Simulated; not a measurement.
# Ge3H (hydrogen-terminated (001) film, symmetric dihydride, 12 layers): band gap by G0W0 on HSE06, part 2 of 2

How far does one-shot GW move the HSE06 gap of Ge3H (hydrogen-terminated (001) film, symmetric dihydride, 12 layers)?

HSE06, then G0W0 on it, plane waves, PAW. Known limits of the many-body steps: finite bands, screening cutoff and k mesh; no spin-orbit coupling in G0W0.

So far. Step 2 (HSE06 levels on the mesh and at listed points): Over mesh and listed points the gap is 1.426 eV, from k = Γ to k = (0.000, 0.500, 0.000). The least direct gap found is 1.432 eV, at k = Γ. The program's warnings for this run: metallic iterate.

In doubt: masses and optical values from hybrid runs of this build are listed as unsure, which bears on the screening that GW takes from such a start.

**3. The quasiparticle correction**

G0W0 replaces the xc potential by a self-energy built once from the orbitals of the start. Levels are corrected in the window of bands that the input names, at points of the mesh.

This step: G0W0 on HSE06, plane waves, PAW; PAW set soft_1.

input.yaml

```yaml
crystal:
  lattice:
    - [4.000810168, 0.0, 0.0]
    - [0.0, 4.000810168, 0.0]
    - [0.0, 0.0, 57.9]
  atoms:
    - { symbol: Ge, position: [0.0, 0.0, 0.366173649] }
    - { symbol: Ge, position: [1.0, 0.5, 0.3900647098] }
    - { symbol: Ge, position: [0.5, 0.5, 0.4144551672] }
    - { symbol: Ge, position: [0.5, 1.0, 0.4388543151] }
    - { symbol: Ge, position: [0.0, 0.0, 0.4633043648] }
    - { symbol: Ge, position: [1.0, 0.5, 0.4877660113] }
    - { symbol: Ge, position: [0.5, 0.5, 0.5122339887] }
    - { symbol: Ge, position: [0.5, 1.0, 0.5366956352] }
    - { symbol: Ge, position: [0.0, 0.0, 0.5611456849] }
    - { symbol: Ge, position: [1.0, 0.5, 0.5855448328] }
    - { symbol: Ge, position: [0.5, 0.5, 0.6099352902] }
    - { symbol: Ge, position: [0.5, 1.0, 0.633826351] }
    - { symbol: H, position: [0.3048298095, 1.0, 0.3500164872] }
    - { symbol: H, position: [0.6951701905, 1.0, 0.3500164872] }
    - { symbol: H, position: [0.1951701905, 1.0, 0.6499835128] }
    - { symbol: H, position: [0.8048298095, 0.0, 0.6499835128] }
  periodic: [true, true, false]
kpoints:
  mp_grid: { grid: [4, 4, 1] }
hamiltonian:
  xc: hse06
  pseudopotentials: { kind: paw, paw: { folder: soft_1 } }
scf:
  occupations: { method: fixed }
gw:
  n_empty_bands: 635
  ecut_chi: 45
  qp_bands: [v4, c4]
  qp_kpoints: band_edges
  screening: { model: contour_deformation }
```

On the command line:

```sh
$ dft run input.yaml --threads 3 --pin off --max-ram 92160MiB --backend cuda --events-out ev --progress --plain --runs-dir out --devices 1 --max-vram 13GiB
```

Numbers of over 12 decimals in the logs are rounded to 6 here.

Log:

```text
GPUs: using 1 of 1 available (devices: 1).
[...]
GPU FFT provider: cuFFT
GPU libraries: cuBLAS 13.8.2, cuFFT 12.4.0, cuSOLVER 12.3.4
Crystal: 16 atoms, lattice volume = 926.775 Å³
Basis set: ecut = 420 eV, 18137 PW (Γ)
Bands: 104, of which v1, the nominal top of the filled ones, is band 86 counted from 1 (85 counted from 0)
Symmetry: 8 space group operations
[...]
k-points: 9 of 16
[...]
GPU buffer pool allocated for 291600 grid points (all kernels)
[...]
SCF iter  11: F=-51601.502984 eV  HF=-51601.502986 eV  |F-HF|=1.54e-6  |Δ(HF+E_count)|=   1.44e-5  Δρ=9.65e-6  dr2=1.89e-6  ethr=8.67e-8  ⟨swp⟩=4.1  Hψ=2265  notcnv=0
SCF 1 stopped early in 11 iterations: F = -51601.502984 eV  dr2 = 1.89e-6
[...]
GPU FFT provider: cuFFT
GPU libraries: cuBLAS 13.8.2, cuFFT 12.4.0, cuSOLVER 12.3.4
[...]
GPU buffer pool allocated for 291600 grid points (all kernels)
[...]
Frozen-core exchange: fock
SCF iter   1: F=—  HF=-51612.411864 eV  |F-HF|=—  |Δ(HF+E_count)|=         —  Δρ=5.05e-3  dr2=7.88e-2  ethr=1.10e-8  ⟨swp⟩=13.8  Hψ=7376  notcnv=0
[...]
SCF iter   8: F=-51612.365264 eV  HF=-51612.365265 eV  |F-HF|=6.92e-7  |Δ(HF+E_count)|=   2.95e-5  Δρ=1.05e-5  dr2=4.00e-6  ethr=3.07e-9  ⟨swp⟩=4.9  Hψ=3205  notcnv=0
SCF 2 stopped early in 8 iterations: F = -51612.365264 eV  dr2 = 4.00e-6
hybrid outer 1: dexx = +6.651e-2 eV, tail = 3.93e-4 eV
GPU FFT provider: cuFFT
GPU libraries: cuBLAS 13.8.2, cuFFT 12.4.0, cuSOLVER 12.3.4
GPU buffer pool allocated for 291600 grid points (all kernels)
[...]
Frozen-core exchange: fock
SCF iter   1: F=—  HF=-51612.366966 eV  |F-HF|=—  |Δ(HF+E_count)|=         —  Δρ=4.72e-5  dr2=8.78e-6  ethr=1.14e-6  ⟨swp⟩=4.0  Hψ=2197  notcnv=0
[...]
SCF iter   4: F=-51612.366977 eV  HF=-51612.366977 eV  |F-HF|=7.98e-8  |Δ(HF+E_count)|=   7.42e-7  Δρ=1.43e-6  dr2=5.34e-8  ethr=1.71e-10  ⟨swp⟩=5.9  Hψ=3017  notcnv=0  defer=1
SCF 3 converged in 4 iterations: F = -51612.366977 eV  dr2 = 5.34e-8
[...]
NSCF: frozen V_eff on 9 k-points
Exchange-term sweep: 0 of 9 (spin, k) points
Exchange-term sweep: 1 of 9 (spin, k) points, by pair densities for want of memory
Exchange-term sweep: 2 of 9 (spin, k) points, by pair densities for want of memory
Exchange-term sweep: 3 of 9 (spin, k) points, by pair densities for want of memory
Exchange-term sweep: 4 of 9 (spin, k) points, by pair densities for want of memory
Exchange-term sweep: 5 of 9 (spin, k) points, by pair densities for want of memory
Exchange-term sweep: 6 of 9 (spin, k) points, by pair densities for want of memory
Exchange-term sweep: 7 of 9 (spin, k) points, by pair densities for want of memory
Exchange-term sweep: 8 of 9 (spin, k) points, by pair densities for want of memory
Exchange-term sweep: 9 of 9 (spin, k) points, by pair densities for want of memory
G₀W₀ screening: q 1/9
[... further progress lines ...]
[...]
Free energy (F): -51612.366978 eV
Frozen-core exchange: fock
[...]
Internal energy: -51612.366978 eV  (E = F + TS)
E sigma→0 (E₀):  -51612.366978 eV
Fermi energy:    -4.714337 eV
[...]
--- Band table (eV; the first three rows and the last of 9) ---
  k-point 0: bands = [... 82 lower, -5.3989, -5.3073, -4.7300, -4.7143, -3.2476, -3.1959, -3.1382, -2.9070, ... 4 higher]
  k-point 1: bands = [... 82 lower, -5.7899, -5.7759, -5.5022, -5.0217, -2.7695, -2.7585, -2.5576, -2.3318, ... 4 higher]
  k-point 2: bands = [... 82 lower, -6.0281, -6.0002, -5.9769, -5.9616, -3.2581, -3.1990, -2.4875, -2.2493, ... 4 higher]
  k-point 8: bands = [... 82 lower, -7.8869, -7.8869, -7.8463, -7.8463, -2.8281, -2.8281, -2.7393, -2.7393, ... 4 higher]
  the weakly bound empty levels are not read free of the cell's end (exact_exchange)
  guard bands above this table: 10 of the run's 104 bands. The solve was not asked for them (output.publish_guard_bands: true or output.eigenvalues: true publishes all)
--- G₀W₀: contour deformation, 6 samples at zero and on the imaginary axis and 2 off it, 16 q-points, 635 empty bands' worth ---
  eigenvalues of the whole cell's RPA ε∞ on this k-mesh (on a slab, of 1 + 4πα/V) = 1.2833, 6.0004, 6.1641; static W/v taken at q = 0 is 0.275777
  bands read: the sum over 721 bands ends inside a degenerate multiplet in 3 slots, whose members it reads at an even weight; the widest, k=6: bands 721 to 722 (counted from 1) at 1/2 each
  gw.qp_kpoints: band_edges: 6 of 9 stored k-points solved, in 1 pass; an edge of the gap read off the rows below is read off those points alone
    valence top: of the k-points left out ik 4 came nearest to being solved in a further pass, in band 86 (counted from 1, as in the quasiparticle table): it holds the edge there only if its correction is more favourable than any solved in that band by at least 1.366 eV; those differ by 0.120 eV
    conduction bottom: of the k-points left out ik 4 came nearest to being solved in a further pass, in band 87 (counted from 1, as in the quasiparticle table): it holds the edge there only if its correction is more favourable than any solved in that band by at least 0.703 eV; those differ by 0.284 eV
    ik  band        ε_KS         Σx   Σc(E_QP)       V_xc       Z   E_QP_lin       E_QP  E_QP is
     0    83     -5.3989   -15.1674     1.3652   -13.9478  0.7707    -5.2537    -5.2533  root
     0    84     -5.3073   -14.9337     0.8511   -14.5102  0.7792    -4.8823    -4.8796  root
     0    85     -4.7300   -15.4219     1.2284   -14.4325  0.7790    -4.4920    -4.4910  root
     0    86     -4.7143   -15.2939     1.1732   -14.3643  0.7792    -4.4718    -4.4708  root
     0    87     -3.2476    -8.2110    -3.2639   -11.6899  0.7833    -3.0317    -3.0326  root
     0    88     -3.1959    -7.1864    -3.3897   -10.6936  0.7834    -3.0782    -3.0786  root
     0    89     -3.1382   -10.2730    -3.1351   -13.8011  0.7828    -2.7420    -2.7451  root
     0    90     -2.9070    -7.2223    -3.3723   -10.7551  0.7799    -2.7460    -2.7465  root
     1    83     -5.7899   -14.7409     1.2119   -13.7803  0.7735    -5.5398    -5.5387  root
     1    84     -5.7759   -14.5577     1.1663   -13.6346  0.7747    -5.5337    -5.5327  root
     1    85     -5.5022   -15.5045     1.5091   -14.1553  0.7706    -5.3428    -5.3423  root
     1    86     -5.0217   -15.4808     1.3336   -14.3674  0.7764    -4.8023    -4.8015  root
     1    87     -2.7695    -9.5132    -3.2340   -13.0984  0.7797    -2.4157    -2.4182  root
     1    88     -2.7585    -9.2280    -3.2294   -12.7715  0.7816    -2.4425    -2.4445  root
     1    89     -2.5576    -7.5067    -3.5087   -11.1759  0.7804    -2.3965    -2.3970  root
     1    90     -2.3318    -7.8985    -3.4780   -11.5995  0.7772    -2.1077    -2.1088  root
     2    83     -6.0281   -15.3338     1.6317   -13.8829  0.7675    -5.8479    -5.8472  root
     2    84     -6.0002   -15.3837     1.6078   -13.9311  0.7651    -5.8455    -5.8450  root
     2    85     -5.9769   -15.3760     1.6259   -13.9406  0.7685    -5.7870    -5.7863  root
     2    86     -5.9616   -15.3964     1.6162   -13.9609  0.7678    -5.7815    -5.7809  root
     2    87     -3.2581    -9.4530    -3.1156   -12.8860  0.7837    -2.9387    -2.9407  root
     2    88     -3.1990    -9.6507    -3.1381   -13.1296  0.7829    -2.8559    -2.8581  root
     2    89     -2.4875    -8.8311    -3.3374   -12.5477  0.7758    -2.1043    -2.1083  root
     2    90     -2.2493    -8.9967    -3.4363   -12.8075  0.7741    -1.8701    -1.8749  root
     3    83     -5.7944   -14.6128     1.1926   -13.6569  0.7742    -5.5586    -5.5577  root
     3    84     -5.6239   -15.0983     1.2970   -14.0436  0.7746    -5.3827    -5.3817  root
     3    85     -5.4228   -15.3644     1.4224   -14.1041  0.7708    -5.2612    -5.2607  root
     3    86     -4.9953   -15.4375     1.3047   -14.3535  0.7765    -4.7754    -4.7746  root
     3    87     -2.8719    -9.2052    -3.1796   -12.7057  0.7812    -2.5489    -2.5510  root
     3    88     -2.6150    -7.5265    -3.4382   -11.1536  0.7801    -2.4253    -2.4261  root
     3    89     -2.5932    -9.5127    -3.2243   -13.0702  0.7798    -2.2576    -2.2599  root
     3    90     -2.3513    -7.7873    -3.4754   -11.4782  0.7768    -2.1348    -2.1358  root
     6    83     -5.9890   -15.3829     1.6223   -13.9347  0.7673    -5.8154    -5.8148  root
     6    84     -5.9890   -15.3829     1.6223   -13.9347  0.7673    -5.8154    -5.8148  root
     6    85     -5.9278   -15.4909     1.6044   -14.0102  0.7646    -5.8044    -5.8041  root
     6    86     -5.9278   -15.4909     1.6044   -14.0102  0.7646    -5.8044    -5.8041  root
     6    87     -3.2093    -9.6454    -3.0922   -13.0669  0.7826    -2.8780    -2.8801  root
     6    88     -3.2093    -9.6454    -3.0922   -13.0669  0.7826    -2.8780    -2.8801  root
     6    89     -2.3249    -9.0782    -3.3619   -12.8291  0.7740    -1.9312    -1.9359  root
     6    90     -2.3249    -9.0782    -3.3619   -12.8291  0.7740    -1.9312    -1.9359  root
     8    83     -7.8869   -15.0772     2.0887   -13.1344  0.7477    -7.7418    -7.7411  root
     8    84     -7.8869   -15.0772     2.0887   -13.1344  0.7477    -7.7418    -7.7411  root
     8    85     -7.8463   -14.8257     2.0019   -12.9929  0.7471    -7.6780    -7.6772  root
     8    86     -7.8463   -14.8257     2.0019   -12.9929  0.7471    -7.6780    -7.6772  root
     8    87     -2.8281    -7.1080    -3.3216   -10.4974  0.7848    -2.7603    -2.7604  root
     8    88     -2.8281    -7.1080    -3.3216   -10.4974  0.7848    -2.7603    -2.7604  root
     8    89     -2.7393    -7.1890    -3.3461   -10.6001  0.7850    -2.6742    -2.6743  root
     8    90     -2.7393    -7.1890    -3.3461   -10.6001  0.7850    -2.6742    -2.6743  root
```

Wall time 7.3 min (1 × NVIDIA H100 80GB HBM3 (shared by 6 runs) with 3 threads of AMD EPYC 7R13 (Zen 3), shared host); peak memory 5.6 GiB; 10 min of CPU time.

Numbers from this step:

| Item | Value |
| --- | --- |
| bands summed | 721 |
| plane waves in the screening matrix | 587 |
| q-points in the mesh | 16 |
| G0W0 gap over the corrected points | 1.392 eV |
| k of the valence top | 0, 0, 0 |
| k of the conduction bottom | 0, 0, 0 |
| starting gap on the mesh | 1.456 eV |
| Z at the valence top | 0.7792 |
| Z at the conduction bottom | 0.7834 |
| least direct G0W0 gap over the corrected points | 1.392 eV |

Over 6 of 9 irreducible mesh points the G0W0 gap is 1.392 eV, direct, at k = Γ. The HSE06 gap of this run on the mesh is 1.456 eV. Other states bound it: the two that bound the G0W0 gap lie 1.518 eV apart in HSE06, so state for state the correction is 1.392 − 1.518 = −0.126 eV, while gap against gap it is 1.392 − 1.456 = −0.064 eV. The start of this run differs from the step before in mesh (6×6×1 and 4×4×1). The program's warnings for this run: metallic iterate.

Labels follow the order of the start: v1 is the top filled band, c1 the lowest empty one; levels that stay degenerate share a row, the window can cut a multiplet, doubted levels are not marked in this list, bands outside the window were not corrected, and the list may be a part of the corrected levels. Levels before and after the correction, in eV, zero at the valence-band top of each column:

|  | conduction bottom | valence top |
| --- | --- | --- |
| HSE06 | 1.46 | 0.00 |
| G0W0 | 1.39 | 0.00 |

```csv
,level,occupation,energy (eV)
HSE06,Γ v4,2,-0.685
HSE06,Γ v3,2,-0.593
HSE06,Γ v2,2,-0.016
HSE06,Γ v1,2,0.000
HSE06,Γ c1,0,1.467
HSE06,Γ c2,0,1.518
HSE06,Γ c3,0,1.576
HSE06,Γ c4,0,1.807
G0W0,Γ v4,2,-0.783
G0W0,Γ v3,2,-0.409
G0W0,Γ v2,2,-0.020
G0W0,Γ v1,2,0.000
G0W0,Γ c1,0,1.438
G0W0,Γ c2,0,1.392
G0W0,Γ c3,0,1.726
G0W0,Γ c4,0,1.724
```

The parts of the quasiparticle energy for the two states that bound the G0W0 gap, in eV on the run's own scale (QP = start + Σx + Σc − Vxc, with Σc at the quasiparticle energy):

| edge | k | band | start | Σx | Σc | Vxc | Z | QP |
| --- | --- | --- | --- | --- | --- | --- | --- | --- |
| valence top | Γ | 86 | −4.714 | −15.294 | 1.173 | −14.364 | 0.779 | −4.471 |
| conduction bottom | Γ | 88 | −3.196 | −7.186 | −3.390 | −10.694 | 0.783 | −3.079 |

For a hybrid start, Vxc holds its share of exact exchange.

**4. The runs together**

Each gap is the least one over the points named; times are wall times on shared hosts, not benchmarks. A G0W0 time includes the run's own self-consistent start. Runs with listed points see these and the mesh alone, so an edge that moves elsewhere is missed.

```csv
level,mesh,"files, cutoff","bands summed, screening",points,gap (eV),valence top,conduction bottom,least direct gap (eV),time
HSE06,6×6×1,"soft_1 PAW, 420 eV",-,mesh and listed points,1.426,Γ,"(0.000, 0.500, 0.000)",1.432,3.9 min
G0W0@HSE06,4×4×1,"soft_1 PAW, 420 eV","721, 45 eV",6 of 9 irreducible mesh points,1.392,Γ,Γ,1.392,7.3 min
```

**5. Outcome**

```
HSE06 gap over mesh and listed points              : 1.426 eV, from k = Γ to k = (0.000, 0.500, 0.000)
G0W0@HSE06 gap over 6 of 9 irreducible mesh points : 1.392 eV, direct, at k = Γ
GW settings                                        : 4×4×1 mesh, 635 empty bands, screening to 45 eV, PAW set soft_1 files
known limits                                       : finite bands, screening cutoff and k mesh; no spin-orbit coupling in G0W0
```

In words: Over 6 of 9 irreducible mesh points the G0W0 gap is 1.392 eV, direct, at k = Γ. The HSE06 gap of this run on the mesh is 1.456 eV. Other states bound it: the two that bound the G0W0 gap lie 1.518 eV apart in HSE06, so state for state the correction is 1.392 − 1.518 = −0.126 eV, while gap against gap it is 1.392 − 1.456 = −0.064 eV. The valence state moves by −4.471 − (−4.714) = +0.243 eV and the conduction state by −3.079 − (−3.196) = +0.117 eV, on the run's own scale; how far single levels stand from their limit in bands is not shown. Both edges that HSE06 shows over mesh and listed points lie at k points where levels were corrected. G0W0 has the conduction bottom at another k point than that. Levels at other points were not corrected, so a lower G0W0 gap elsewhere in the zone is not ruled out. No second run with other bands and screening cutoff is shown, so the distance to the basis limit is not known. On another start, G0W0@PBEsol runs of this series (4×4×1 mesh, soft_1 PAW; not shown as steps) give 0.964 eV with 638 bands and 41 eV and 1.097 eV with 1452 bands and 75 eV. G0W0 on other starts in this series, not shown as steps and not all at these settings: 0.964 eV on PBEsol (4×4×1, soft_1 PAW, 638 bands, 41 eV). Two runs of this series at another level, not shown as steps, test spin-orbit coupling. PBEsol+SOC against PBEsol: 0.584 − 0.663 = −0.079 eV, with the same mesh, set of files (read in its fully relativistic form for the spin-orbit run) and cutoff, and both edges at the same k points. The spin-orbit run sees mesh and listed points alone, so its gap is an upper bound: the coupling can move an edge off these points, and the change over the zone, its sign included where it is small, is not known. What spin-orbit coupling does to the G0W0 levels was not computed, so no sum with the G0W0 gap is formed. For the G0W0 step: the program's warnings for this run: metallic iterate. The G0W0 runs are scalar-relativistic. No pair of G0W0 runs that differ in the mesh alone is shown (4×4×1 is a supercell whose nearest images lie 16 Å apart), so the error from the mesh is not known here. G0W0 is shown with one set of atomic data (soft_1 PAW), so the error from the files is not known here.

[Paths, hosts, dates, memory and timing lines, banners, echoed tables and standing remarks are left out of the program output.]

[Logs are printed without paths, hosts, clocks, repeated set-up lines and the standing remarks that a program may print on its own settings, such as how far it seeks lower states.]

[Runs of the session that timed out or met a known fault of the program may be left out.]

[Cells called generated may have been cut or substituted from an entry of the Crystallography Open Database or the Materials Project.]

[Hosts, paths, dates, database ids (printed as entryN), source tags and the programs' standing remarks are cut or masked in the printed files.]
